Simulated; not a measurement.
**Fe(100) / 6.5 Å vacuum / Fe(100) under bias**

Aim: the current through Fe(100) / 6.5 Å vacuum / Fe(100) against voltage, with the density solved under bias.

Calculated with an electronic-structure code; plane-wave DFT, PBE, PAW files, collinear spin; density and current solved under bias between two reservoirs (Landauer), atoms on ideal sites; PAW set soft_1.

## Step 1: The starting structure

The cell holds 34 atoms: 34 Fe. Cell: a = 2.866 Å, b = 2.866 Å, c = 66.364 Å, α = 90.0°, β = 90.0°, γ = 90.0°. It derives from Fe. Regions: left lead, 17 atoms (17 Fe); right lead, 17 atoms (17 Fe). Vacuum lies along c.

## Step 2: Parallel moments

The density is solved on a 7×7 mesh with one point along the slab's normal, since vacuum closes the cell; the transmission takes a finer 18×18 mesh, because tunnelling weighs small parts of the zone. The current is taken at 300 K, and the energy step of 0.036 eV resolves that Fermi function; the density is filled with the wider smearing of 0.1 eV, which the coarser mesh needs. The outer part of each lead acts as a reservoir.

input.yaml reads:

```yaml
crystal:
  lattice:
    - [2.8665, 0.0, 0.0]
    - [0.0, 2.8665, 0.0]
    - [0.0, 0.0, 66.364]
  atoms:
    - { symbol: Fe, position: [0.0, 0.0, 0.1054788741], spin: 3.0 }
    - { symbol: Fe, position: [0.5, 0.5, 0.1270756736], spin: 3.0 }
    - { symbol: Fe, position: [0.0, 0.0, 0.148672473], spin: 3.0 }
    - { symbol: Fe, position: [0.5, 0.5, 0.1702692725], spin: 3.0 }
    - { symbol: Fe, position: [0.0, 0.0, 0.191866072], spin: 3.0 }
    - { symbol: Fe, position: [0.5, 0.5, 0.2134628714], spin: 3.0 }
    - { symbol: Fe, position: [0.0, 0.0, 0.2350596709], spin: 3.0 }
    - { symbol: Fe, position: [0.5, 0.5, 0.2566564704], spin: 3.0 }
    - { symbol: Fe, position: [0.0, 0.0, 0.2782532698], spin: 3.0 }
    - { symbol: Fe, position: [0.5, 0.5, 0.2998500693], spin: 3.0 }
    - { symbol: Fe, position: [0.0, 0.0, 0.3214468688], spin: 3.0 }
    - { symbol: Fe, position: [0.5, 0.5, 0.3430436683], spin: 3.0 }
    - { symbol: Fe, position: [0.0, 0.0, 0.3646404677], spin: 3.0 }
    - { symbol: Fe, position: [0.5, 0.5, 0.3862372672], spin: 3.0 }
    - { symbol: Fe, position: [0.0, 0.0, 0.4078340667], spin: 3.0 }
    - { symbol: Fe, position: [0.5, 0.5, 0.4294308661], spin: 3.0 }
    - { symbol: Fe, position: [0.0, 0.0, 0.4510276656], spin: 3.0 }
    - { symbol: Fe, position: [0.0, 0.0, 0.5489723344], spin: 3.0 }
    - { symbol: Fe, position: [0.5, 0.5, 0.5705691339], spin: 3.0 }
    - { symbol: Fe, position: [0.0, 0.0, 0.5921659333], spin: 3.0 }
    - { symbol: Fe, position: [0.5, 0.5, 0.6137627328], spin: 3.0 }
    - { symbol: Fe, position: [0.0, 0.0, 0.6353595323], spin: 3.0 }
    - { symbol: Fe, position: [0.5, 0.5, 0.6569563317], spin: 3.0 }
    - { symbol: Fe, position: [0.0, 0.0, 0.6785531312], spin: 3.0 }
    - { symbol: Fe, position: [0.5, 0.5, 0.7001499307], spin: 3.0 }
    - { symbol: Fe, position: [0.0, 0.0, 0.7217467302], spin: 3.0 }
    - { symbol: Fe, position: [0.5, 0.5, 0.7433435296], spin: 3.0 }
    - { symbol: Fe, position: [0.0, 0.0, 0.7649403291], spin: 3.0 }
    - { symbol: Fe, position: [0.5, 0.5, 0.7865371286], spin: 3.0 }
    - { symbol: Fe, position: [0.0, 0.0, 0.808133928], spin: 3.0 }
    - { symbol: Fe, position: [0.5, 0.5, 0.8297307275], spin: 3.0 }
    - { symbol: Fe, position: [0.0, 0.0, 0.851327527], spin: 3.0 }
    - { symbol: Fe, position: [0.5, 0.5, 0.8729243264], spin: 3.0 }
    - { symbol: Fe, position: [0.0, 0.0, 0.8945211259], spin: 3.0 }
magnetization:
  spin_polarized: true
kpoints:
  mp_grid: { grid: [7, 7, 1] }
hamiltonian:
  xc: pbe
  pseudopotentials: { kind: paw, paw: { folder: soft_1 } }
scf:
  occupations: { method: fermi_dirac, width: 0.1 }
  max_iter: 80
output:
  current_voltage:
    leads: [[7, 9], [24, 26]]
    bias: [0.2, 0.5, 1.0]
    kmesh: [18, 18]
    de: 0.036
    electrode_ends: [16, 17]
  write_potential: true
  write_density: true
  volumetric_format: npy
```

Command:

```
dft run input.yaml --threads 4 --pin off --max-ram 15360MiB --backend cpu --events-out ev --progress --plain --runs-dir out
```

Numbers of over 12 decimals in the logs are rounded to 6 here.

The log of the run:

```text
Engine: dft, x86_64-unknown-linux-gnu
Pseudopotentials: kind: paw
Pseudopotential: Fe, paw, valence charge 16, recommended cutoff 420 eV (normal), soft_1/Fe.paw
Functional definition: PBE
  parameter kappa = 0.804
  parameter beta = 0.066725
  exchange = pbe_x(kappa = kappa, mu = beta*pi^2/3)
  correlation = pbe_c(beta = beta)
Crystal: 34 atoms, lattice volume = 545.301 Å³
Basis set: ecut = 420 eV, 10673 PW (Γ)
Bands: 388, of which v1, the nominal top of the filled ones, is band 272 counted from 1 (271 counted from 0)
Symmetry: 16 space group operations
Space group: P4/mmm (ITA 123), of the structure as read, at distance tolerance 8.2e-5 Å
Magnetic group: BNS 123.339 (UNI 999), of the structure as read, at distance tolerance 8.2e-5 Å
k-points: 10 of 49
Non-local potential: Fe, projectors of the file, l = 0: 3, l = 1: 2, l = 2: 3, l = 3: 1
PAW form: soft (Blöchl's): semilocal exchange-correlation on the pseudo side does not see the compensation charge
PAW one-centre angular grid: Fe, 590 points (default); XC on 64 Gauss nodes
Initial density: superposition of atomic densities (neutral atoms: chi_scale 0, normalization atom)
Starting moments: Σ|m| = 102 μB on 34 of 34 sites
Initial wavefunctions: pseudopotential atomic-orbital guess
Functional: x = pbe(κ = 0.804, μ = 0.219515), c = pbe(β = 0.066725)
SCF iter   1: F=—  HF=-152331.654335 eV  |F-HF|=—  |Δ(HF+E_count)|=         —  Δρ=7.96e-2 (↑7.96e-2 ↓5.30e-2)  dr2=1.38e2  dr2_m=1.32e1  M=80.613 μB ∫|m|=81.921 μB  β_m=0.30  ethr=3.10e-3  ⟨swp⟩=6.5  Hψ=30591  notcnv=0  defer=574
Mixer restart at iter 1: flushing history
preconditioner: auto → LDOS  [metal: Δε(μ)=0.001 eV  Ē_g=7.733 eV  σ=0.100 eV  W_gap=0.00  n_scr=196 (ndim 8)  ℏωp=26.2 eV  f_vac=0.231  D(μ)=27.89/eV (n_scr^D=244)]
spin=Collinear: LDOS preconditioning applied to the charge; magnetization (m = ρ↑ − ρ↓) channel mixes plain (no charge-response kernel on spin).
SCF iter   2: F=—  HF=-152312.886915 eV  |F-HF|=—  |Δ(HF+E_count)|=    1.88e1  Δρ=2.74e-2 (↑1.60e-2 ↓2.74e-2)  dr2=1.18e1  dr2_m=1.96e0  M=84.470 μB ∫|m|=86.706 μB  β_m=0.32  ethr=3.10e-3  ⟨swp⟩=3.3  Hψ=14700  notcnv=0  defer=1071
SCF iter   3: F=—  HF=-152322.225332 eV  |F-HF|=—  |Δ(HF+E_count)|=    9.34e0  Δρ=1.69e-2 (↑1.37e-2 ↓1.69e-2)  dr2=2.10e-1  dr2_m=1.10e0  M=82.323 μB ∫|m|=85.021 μB  β_m=0.39  ethr=2.18e-3  ⟨swp⟩=3.0  Hψ=10543  notcnv=0  defer=1088
SCF iter   4: F=—  HF=-152327.662750 eV  |F-HF|=—  |Δ(HF+E_count)|=    5.44e0  Δρ=1.01e-2 (↑8.39e-3 ↓1.01e-2)  dr2=7.41e-1  dr2_m=3.96e-1  M=81.522 μB ∫|m|=84.672 μB  β_m=0.70  ethr=3.86e-5  ⟨swp⟩=3.0  Hψ=16355  notcnv=0  defer=1088
SCF iter   5: F=—  HF=-152330.929739 eV  |F-HF|=—  |Δ(HF+E_count)|=    3.27e0  Δρ=5.62e-3 (↑5.62e-3 ↓5.11e-3)  dr2=3.38e-1  dr2_m=7.66e-2  M=81.362 μB ∫|m|=84.972 μB  β_m=0.59  ethr=3.86e-5  ⟨swp⟩=2.5  Hψ=14106  notcnv=0  defer=1092
SCF iter   6: F=—  HF=-152331.569288 eV  |F-HF|=—  |Δ(HF+E_count)|=   6.40e-1  Δρ=2.61e-3 (↑2.61e-3 ↓2.26e-3)  dr2=1.66e-1  dr2_m=4.82e-3  M=80.999 μB ∫|m|=84.833 μB  β_m=0.55  ethr=3.86e-5  ⟨swp⟩=2.1  Hψ=14660  notcnv=0  defer=1086
SCF iter   7: F=—  HF=-152331.655756 eV  |F-HF|=—  |Δ(HF+E_count)|=   8.65e-2  Δρ=6.85e-4 (↑6.85e-4 ↓6.35e-4)  dr2=3.06e-2  dr2_m=7.54e-4  M=80.657 μB ∫|m|=84.609 μB  β_m=0.56  ethr=3.05e-5  ⟨swp⟩=2.0  Hψ=11348  notcnv=0  defer=1086
SCF iter   8: F=—  HF=-152331.656720 eV  |F-HF|=—  |Δ(HF+E_count)|=   9.63e-4  Δρ=5.74e-4 (↑5.74e-4 ↓2.19e-4)  dr2=1.84e-3  dr2_m=5.21e-4  M=80.549 μB ∫|m|=84.533 μB  β_m=0.58  ethr=5.63e-6  ⟨swp⟩=2.0  Hψ=9800  notcnv=0  defer=1086
SCF iter   9: F=—  HF=-152331.656738 eV  |F-HF|=—  |Δ(HF+E_count)|=   1.84e-5  Δρ=2.00e-4 (↑2.00e-4 ↓1.65e-4)  dr2=2.55e-4  dr2_m=1.13e-4  M=80.565 μB ∫|m|=84.546 μB  β_m=0.60  ethr=3.37e-7  ⟨swp⟩=3.1  Hψ=13072  notcnv=0  defer=1086
SCF iter  10: F=—  HF=-152331.656749 eV  |F-HF|=—  |Δ(HF+E_count)|=   1.13e-5  Δρ=1.17e-4 (↑1.17e-4 ↓8.05e-5)  dr2=9.09e-5  dr2_m=3.27e-5  M=80.563 μB ∫|m|=84.544 μB  β_m=0.57  ethr=4.69e-8  ⟨swp⟩=2.6  Hψ=13243  notcnv=0  defer=1086
SCF iter  11: F=—  HF=-152331.656747 eV  |F-HF|=—  |Δ(HF+E_count)|=   2.71e-6  Δρ=5.52e-5 (↑5.52e-5 ↓1.93e-5)  dr2=1.86e-5  dr2_m=3.42e-6  M=80.560 μB ∫|m|=84.543 μB  β_m=0.55  ethr=1.67e-8  ⟨swp⟩=2.2  Hψ=11473  notcnv=0  defer=1086
SCF iter  12: F=—  HF=-152331.656749 eV  |F-HF|=—  |Δ(HF+E_count)|=   2.36e-6  Δρ=2.39e-5 (↑2.39e-5 ↓1.34e-5)  dr2=3.52e-6  dr2_m=5.98e-7  M=80.565 μB ∫|m|=84.547 μB  β_m=0.51  ethr=3.42e-9  ⟨swp⟩=3.1  Hψ=15447  notcnv=0  defer=1086
SCF iter  13: F=—  HF=-152331.656749 eV  |F-HF|=—  |Δ(HF+E_count)|=   4.88e-8  Δρ=8.42e-6 (↑8.42e-6 ↓5.99e-6)  dr2=5.89e-7  dr2_m=1.84e-7  M=80.564 μB ∫|m|=84.546 μB  β_m=0.61  ethr=6.48e-10  ⟨swp⟩=2.5  Hψ=13244  notcnv=0  defer=1086
SCF iter  14: F=—  HF=-152331.656749 eV  |F-HF|=—  |Δ(HF+E_count)|=   2.79e-7  Δρ=4.23e-6 (↑4.23e-6 ↓2.59e-6)  dr2=1.28e-7  dr2_m=3.51e-8  M=80.564 μB ∫|m|=84.545 μB  β_m=0.58  ethr=1.08e-10  ⟨swp⟩=2.6  Hψ=12679  notcnv=0  defer=1086
SCF iter  15: F=—  HF=-152331.656749 eV  |F-HF|=—  |Δ(HF+E_count)|=   8.91e-8  Δρ=1.56e-6 (↑1.56e-6 ↓1.34e-6)  dr2=1.45e-8  dr2_m=6.96e-9  M=80.564 μB ∫|m|=84.545 μB  β_m=0.63  ethr=2.35e-11  ⟨swp⟩=2.7  Hψ=13645  notcnv=0  defer=1086
SCF iter  16: F=-152331.656749 eV  HF=-152331.656749 eV  |F-HF|=3.25e-8  |Δ(HF+E_count)|=   1.32e-8  Δρ=1.14e-6 (↑1.14e-6 ↓9.49e-7)  dr2=3.44e-8  dr2_m=1.26e-9  M=80.564 μB ∫|m|=84.545 μB  ethr=2.66e-12  ⟨swp⟩=12.4  Hψ=46990  notcnv=0
SCF 1 converged in 16 iterations: F = -152331.656749 eV  dr2 = 3.44e-8
  greatest PAW one-centre occupation: 1.001 electrons in one spin orbital (limit 2), on the Fe atom at site 17 (counted from 0), in its partial waves of l = 1
bias +0 V, iteration  1: dr2 2.34e-1 eV, mean Fermi level 12.0257 eV
bias +0 V, iteration  2: dr2 1.20e-1 eV, mean Fermi level 12.0282 eV
bias +0 V, iteration  3: dr2 3.00e-3 eV, mean Fermi level 12.0240 eV
bias +0 V, iteration  4: dr2 7.70e-4 eV, mean Fermi level 12.0278 eV
bias +0 V, iteration  5: dr2 8.32e-4 eV, mean Fermi level 12.0277 eV
bias +0 V, iteration  6: dr2 2.89e-4 eV, mean Fermi level 12.0281 eV
bias +0 V, iteration  7: dr2 2.02e-4 eV, mean Fermi level 12.0275 eV
bias +0 V, iteration  8: dr2 2.21e-5 eV, mean Fermi level 12.0286 eV
bias +0 V, iteration  9: dr2 8.87e-5 eV, mean Fermi level 12.0283 eV
bias +0 V, iteration 10: dr2 2.63e-5 eV, mean Fermi level 12.0282 eV
bias +0 V, iteration 11: dr2 1.21e-6 eV, mean Fermi level 12.0281 eV
bias +0 V, iteration 12: dr2 8.77e-7 eV, mean Fermi level 12.0283 eV
bias +0 V, iteration 13: dr2 1.55e-7 eV, mean Fermi level 12.0282 eV
bias +0 V, iteration 14: dr2 8.16e-8 eV, mean Fermi level 12.0282 eV
bias +0.2 V, iteration  1: dr2 2.57e2 eV, mean Fermi level 12.0324 eV
bias +0.2 V, iteration  2: dr2 3.08e1 eV, mean Fermi level 12.0263 eV
bias +0.2 V, iteration  3: dr2 1.13e0 eV, mean Fermi level 12.0276 eV
bias +0.2 V, iteration  4: dr2 6.70e-2 eV, mean Fermi level 12.0308 eV
bias +0.2 V, iteration  5: dr2 8.06e-2 eV, mean Fermi level 12.0263 eV
bias +0.2 V, iteration  6: dr2 1.09e-1 eV, mean Fermi level 12.0310 eV
bias +0.2 V, iteration  7: dr2 2.35e-1 eV, mean Fermi level 12.0251 eV
bias +0.2 V, iteration  8: dr2 3.75e-2 eV, mean Fermi level 12.0290 eV
bias +0.2 V, iteration  9: dr2 2.13e-2 eV, mean Fermi level 12.0282 eV
bias +0.2 V, iteration 10: dr2 1.46e-2 eV, mean Fermi level 12.0290 eV
bias +0.2 V, iteration 11: dr2 5.54e-3 eV, mean Fermi level 12.0284 eV
bias +0.2 V, iteration 12: dr2 4.06e-4 eV, mean Fermi level 12.0286 eV
bias +0.2 V, iteration 13: dr2 4.10e-4 eV, mean Fermi level 12.0285 eV
bias +0.2 V, iteration 14: dr2 2.21e-4 eV, mean Fermi level 12.0288 eV
bias +0.2 V, iteration 15: dr2 1.37e-5 eV, mean Fermi level 12.0286 eV
bias +0.2 V, iteration 16: dr2 3.56e-5 eV, mean Fermi level 12.0286 eV
bias +0.2 V, iteration 17: dr2 2.80e-5 eV, mean Fermi level 12.0285 eV
bias +0.2 V, iteration 18: dr2 2.12e-6 eV, mean Fermi level 12.0286 eV
bias +0.2 V, iteration 19: dr2 5.22e-7 eV, mean Fermi level 12.0286 eV
bias +0.2 V, iteration 20: dr2 8.22e-8 eV, mean Fermi level 12.0286 eV
bias +0.5 V, iteration  1: dr2 6.45e1 eV, mean Fermi level 12.0300 eV
bias +0.5 V, iteration  2: dr2 1.84e1 eV, mean Fermi level 12.0269 eV
bias +0.5 V, iteration  3: dr2 8.91e-1 eV, mean Fermi level 12.0274 eV
bias +0.5 V, iteration  4: dr2 1.97e-2 eV, mean Fermi level 12.0302 eV
bias +0.5 V, iteration  5: dr2 3.22e-2 eV, mean Fermi level 12.0287 eV
bias +0.5 V, iteration  6: dr2 3.94e-2 eV, mean Fermi level 12.0284 eV
[...]
bias +1 V, iteration  6: dr2 2.50e-3 eV, mean Fermi level 12.0280 eV
bias +1 V, iteration  7: dr2 7.94e-5 eV, mean Fermi level 12.0286 eV
bias +1 V, iteration  8: dr2 1.81e-5 eV, mean Fermi level 12.0285 eV
bias +1 V, iteration  9: dr2 1.73e-5 eV, mean Fermi level 12.0285 eV
bias +1 V, iteration 10: dr2 8.15e-6 eV, mean Fermi level 12.0285 eV
bias +1 V, iteration 11: dr2 5.54e-6 eV, mean Fermi level 12.0285 eV
bias +1 V, iteration 12: dr2 1.21e-6 eV, mean Fermi level 12.0285 eV
bias +1 V, iteration 13: dr2 1.01e-6 eV, mean Fermi level 12.0285 eV
bias +1 V, iteration 14: dr2 7.68e-7 eV, mean Fermi level 12.0285 eV
bias +1 V, iteration 15: dr2 2.12e-7 eV, mean Fermi level 12.0285 eV
bias +1 V, iteration 16: dr2 1.09e-7 eV, mean Fermi level 12.0285 eV
bias +1 V, iteration 17: dr2 1.91e-8 eV, mean Fermi level 12.0285 eV
transmission: 396 of 3960 steps passed
transmission: 792 of 3960 steps passed
[...]
transmission: 4070 of 4070 steps passed
WARN: The output density's exchange-correlation potential varies sharply where the density is thin. Do not read a vacuum level from v_tot or v_xc, or from such a field of the output density. On a cell that repeats whose density bears no net charge and no dipole along the vacuum's axis use v_es (v_loc + v_h of the components); under efield.dipole_correction with no amplitude use v_es + v_field, which holds any externa [...]
SCF converged after 16 iterations
Magnetization: 80.5638 μB (312.2819 up, 231.7181 down)
Absolute magnetization: 84.5489 μB (∫|ρ↑−ρ↓|, with the PAW one-centre terms)
Spin contamination: 1.4122 ħ² per cell (⟨S²⟩ above its minimum at these occupations)
Per-site moments (μB) at R_I (Å): [(2.983633, 1.024016), (2.415394, 1.024015), (2.413200, 1.024015), (2.292528, 1.024016), (2.296095, 1.024015), (2.275520, 1.024015), (2.279445, 1.024016), (2.270918, 1.024015), (2.275854, 1.024015), (2.270937, 1.024016), (2.279394, 1.024016), (2.275582, 1.024015), (2.295969, 1.024015), (2.292599, 1.024016), (2.412961, 1.024015), (2.415335, 1.024015), (2.984753, 1.024016), (2.984753,  [...]
Free energy (F): -152331.656749 eV
Harris-Foulkes:  -152331.656749 eV  (|F-HF|=3.25e-8)
Internal energy: -152330.492953 eV  (E = F + TS)
E sigma→0 (E₀):  -152331.074851 eV
Entropy (-TS):   -1.163796 eV (-34.229 meV/atom)
Fermi energy:    12.022414 eV
--- Per-component energies (eV) ---
  E_band       = -10711.267774
  E_kinetic    = 11191.170718
  E_local      = -1058397.369847  (includes V_loc(G=0)·N_el)
  E_nonlocal   = 9861.468084
  E_hartree    = 521253.558419
  E_xc         = -3741.227304
  E_vxc        = -4804.199277  (∫ρ·V_xc dr)
  E_paw        = -46994.089834  (= ΣΔE_a)
  E_vpaw       = -11069.310736  (= ΣTr[D̂ρ^β])
  E_aug_tail   = -0.036217  (compensation charges beyond the density's cutoff)
  E_ewald      = 414496.033027
  E_smearing   = -1.163796  (= −TS)
  E_closure    = -0.000000  (closes the sum)
  Σ components = -152331.656749   (vs F -152331.656749, Δ=0.00e0)
--- Band table (eV; the first three rows and the last of 20) ---
  k-point 0 ↑: bands = [... 268 lower, 10.8138, 10.8138, 10.8159, 10.8159, 10.9114, 10.9114, 10.9555, 10.9558, ... 112 higher]
  k-point 1 ↑: bands = [... 268 lower, 10.7779, 10.7781, 10.7901, 10.7907, 10.8833, 10.8837, 10.9643, 10.9648, ... 112 higher]
  k-point 2 ↑: bands = [... 268 lower, 10.8125, 10.8127, 10.8215, 10.8217, 10.8261, 10.8266, 10.8791, 10.8792, ... 112 higher]
  k-point 9 ↓: bands = [... 268 lower, 13.9559, 13.9559, 13.9564, 13.9566, 13.9770, 13.9770, 13.9800, 13.9800, ... 112 higher]
--- Current–voltage curve ---
  leads      : [7, 9] from 7.00 to 29.93 and [24, 26] from 36.43 to 59.36 Å, reservoirs outside 21.59 and 44.77
  electrodes : end at 29.93 and 36.43 Å
  density    : 412 bands, filled at a thermal energy of 1.000e-1 eV; current at 300 K
  bias (V)   current (A)   every other point   every other energy   edges, levels   drop (V)   electrons moved   misfit (meV)   iterations
        +0      0.0000e0            0.0000e0             0.0000e0        0.0000e0     +0.000            0.00e0           40.6   14
      +0.2     1.2927e-7           8.5600e-8            1.2865e-7       3.7215e-9     +0.200           2.62e-3           40.7   20
      +0.5     3.2536e-7           2.5053e-7            3.3130e-7       1.3431e-8     +0.498           5.71e-3           41.3   22
        +1     5.5750e-7           4.7907e-7            5.5692e-7       4.6331e-8     +0.995           1.32e-2           41.3   17
  At 0 V the conductance is 2.1179e-6 S, 2.5775e13 S/m².
```

Wall time 25 min (4 threads of AMD EPYC 9R45, shared host); peak memory 7.7 GiB; 1.5 h of CPU time.

This step gave:

```yaml
free_energy: -152331.6567 eV
energy_at_zero_smearing: -152331.0749 eV
fermi_energy: 12.02 eV
magnetization: 80.56 μB
absolute_magnetization: 84.55 μB
conductance_at_0_v: 2.58e13 S/m²
conductance_at_0_v_per_cell: 0.02733 G₀
current_at_0p2_v: 1.29e-7 A
voltage_drop_at_0p2_v: 0.1995 V
current_at_0p5_v: 3.25e-7 A
voltage_drop_at_0p5_v: 0.4981 V
current_at_1_v: 5.58e-7 A
voltage_drop_at_1_v: 0.9954 V
cell_area: 8.217 Å²
i_v_at_the_lowest_positive_bias_per_cell: 0.008342 G₀
```

Cell area 8.217 Å². The current through one cell by bias:

| bias (V) | I (μA) | current ampere up (μA) | current_ampere down (μA) |
| --- | --- | --- | --- |
| 0.000 | 0 | 0 | 0 |
| 0.200 | 0.129 | 0.0500 | 0.0793 |
| 0.500 | 0.325 | 0.128 | 0.197 |
| 1.000 | 0.558 | 0.252 | 0.305 |

Curves for up to five of the biases; the window between the two Fermi levels is ±V/2. The transmission per spin, zone mean, spin up by energy, zero at the mean Fermi level; read off at these points:

| energy (eV) | 0 V | 0.2 V | 0.5 V | 1 V |
| --- | --- | --- | --- | --- |
| -0.792 | - | - | - | 0.00169 |
| -0.720 | - | - | - | 0.00110 |
| -0.648 | - | - | - | 7.7e-4 |
| -0.612 | - | - | - | 7.0e-4 |
| -0.540 | - | - | 0.00284 | 0.00299 |
| -0.468 | - | - | 0.00329 | 0.00337 |
| -0.396 | - | - | 0.00341 | 0.00320 |
| -0.360 | - | 0.00408 | 0.00389 | 0.00325 |
| -0.288 | 0.00500 | 0.00454 | 0.00439 | 0.00366 |
| -0.216 | 0.00508 | 0.00505 | 0.00485 | 0.00437 |
| -0.144 | 0.00537 | 0.00551 | 0.00527 | 0.00495 |
| -0.108 | 0.00576 | 0.00576 | 0.00523 | 0.00501 |
| -0.036 | 0.00628 | 0.00622 | 0.00732 | 0.00591 |
| 0.000 | 0.00654 | 0.00643 | 0.00617 | 0.00618 |
| 0.036 | 0.00677 | 0.00644 | 0.00684 | 0.00629 |
| 0.108 | 0.00713 | 0.00706 | 0.00731 | 0.00715 |
| 0.144 | 0.00862 | 0.00752 | 0.00881 | 0.00797 |
| 0.216 | 0.0102 | 0.00844 | 0.00857 | 0.00805 |
| 0.288 | 0.00968 | 0.00903 | 0.00874 | 0.00911 |
| 0.360 | - | 0.00923 | 0.00971 | 0.00966 |
| 0.396 | - | - | 0.0100 | 0.0108 |
| 0.468 | - | - | 0.0116 | 0.0111 |
| 0.540 | - | - | 0.0123 | 0.0119 |
| 0.612 | - | - | - | 0.0125 |
| 0.648 | - | - | - | 0.0120 |
| 0.720 | - | - | - | 0.0148 |
| 0.792 | - | - | - | 0.0164 |

Curves for up to five of the biases; the window between the two Fermi levels is ±V/2. Table of transmission per spin, zone mean, spin down by energy, zero at the mean Fermi level; read off at these points:

| energy (eV) | 0 V | 0.2 V | 0.5 V | 1 V |
| --- | --- | --- | --- | --- |
| -0.792 | - | - | - | 1.1e-4 |
| -0.684 | - | - | - | 1.3e-4 |
| -0.576 | - | - | - | 2.3e-4 |
| -0.468 | - | - | 6.4e-4 | 3.5e-4 |
| -0.324 | - | 0.00215 | 0.00153 | 0.00265 |
| -0.216 | 0.00293 | 0.00401 | 0.00699 | 0.00109 |
| -0.108 | 0.00356 | 0.0205 | 0.00271 | 0.00238 |
| 0.000 | 0.0603 | 0.00446 | 0.00657 | 0.00594 |
| 0.072 | 0.0649 | 0.00990 | 0.00840 | 0.00997 |
| 0.108 | 0.0500 | 0.0221 | 0.00797 | 0.0154 |
| 0.216 | 0.0244 | 0.0186 | 0.0282 | 0.0122 |
| 0.324 | - | 0.0345 | 0.0427 | 0.0147 |
| 0.468 | - | - | 0.0261 | 0.0296 |
| 0.576 | - | - | - | 0.0280 |
| 0.684 | - | - | - | 0.00442 |
| 0.792 | - | - | - | 0.00441 |

Open channels of the leads at 0 V, zone mean against energy, zero at the Fermi level:

| energy (eV) | channels left up | channels_left down | channels right up | channels_right down |
| --- | --- | --- | --- | --- |
| -0.288 | 2.13 | 1.29 | 2.13 | 1.29 |
| -0.252 | 2.22 | 1.14 | 2.22 | 1.14 |
| -0.216 | 2.24 | 1.10 | 2.24 | 1.10 |
| -0.180 | 2.15 | 1.06 | 2.15 | 1.06 |
| -0.144 | 2.15 | 1.03 | 2.15 | 1.03 |
| -0.108 | 2.10 | 0.981 | 2.10 | 0.981 |
| -0.072 | 2.04 | 0.969 | 2.04 | 0.969 |
| -0.036 | 2.03 | 0.883 | 2.03 | 0.883 |
| 0.000 | 1.92 | 0.870 | 1.92 | 0.870 |
| 0.036 | 1.86 | 0.870 | 1.86 | 0.870 |
| 0.072 | 1.82 | 0.833 | 1.82 | 0.833 |
| 0.108 | 1.55 | 0.821 | 1.55 | 0.821 |
| 0.144 | 1.48 | 0.821 | 1.48 | 0.821 |
| 0.180 | 1.31 | 0.883 | 1.31 | 0.883 |
| 0.216 | 1.23 | 0.907 | 1.23 | 0.907 |
| 0.252 | 1.13 | 0.883 | 1.13 | 0.883 |
| 0.288 | 1.10 | 0.895 | 1.10 | 0.895 |

(Part 1 of 2 ends here.)

[Logs are printed without paths, hosts, clocks, repeated set-up lines and the standing remarks that a program may print on its own settings, such as how far it seeks lower states.]

[Hosts, paths, dates, database ids (printed as entryN), source tags and the programs' standing remarks are cut or masked in the printed files.]
